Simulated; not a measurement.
Computed results, one entry a study.

### GaAs2Pb, from a guessed structure to a relaxed one

The structure is tetragonal, space group I-42d (No. 122). Conventional cell: a = 6.186 Å, b = 6.186 Å, c = 11.861 Å, α = 90.00°, β = 90.00°, γ = 90.00°. Nearest to Pb lie 4 As at 2.84 Å. As has 2 Ga at 2.47 Å and 2 Pb at 2.84 Å nearest. Nearest to Ga lie 4 As at 2.47 Å. Farther neighbours are not listed.

```xyz
8
Lattice="-3.0931 3.0931 5.9304 3.0931 -3.0931 5.9304 3.0931 3.0931 -5.9304" Properties=species:S:1:pos:R:3 pbc="T T T"
Pb    3.0931    0.0000    2.9652
Pb    0.0000    0.0000    5.9304
As    1.5465   -1.8675    4.4478
As    1.8675    1.5465    7.4130
As    1.5465    4.9606   -1.4826
As    1.2255    1.5465    1.4826
Ga    0.0000    3.0931    2.9652
Ga    0.0000    0.0000    0.0000
```

| Item | Value |
| --- | --- |
| method | DFT, r2SCAN, plane-wave PAW, files of the set soft_1, scalar-relativistic, no spin, cell and ions relaxed at zero pressure; PAW set soft_1 |
| program | unnamed code |
| settings | cutoff 500 eV, 6×6×6 k-mesh, Fermi-Dirac occupations, smearing width 0.05 eV, PAW set soft 1 |
| cost | 1 run, 2.4 min in all on 4 threads of Arm Neoverse V1, shared host (the runs of this entry) |
| notes | Spin-orbit coupling is left out, which can matter for elements this heavy. |
| space group, relaxed | I-42d |
| conventional cell | a = 6.186, b = 6.186, c = 11.861 Å; α = 90.0°, β = 90.0°, γ = 90.0° |
| volume per atom | 28.37 Å³ (guess 28.63) |

GaAs2Pb relaxes to I-42d with a = 6.186, b = 6.186 and c = 11.861 Å. The guessed volume was near the relaxed one.

[Logs are printed without paths, hosts, clocks, repeated set-up lines and the standing remarks that a program may print on its own settings, such as how far it seeks lower states.]

[Hosts, paths, dates, database ids (printed as entryN), source tags and the programs' standing remarks are cut or masked in the printed files.]
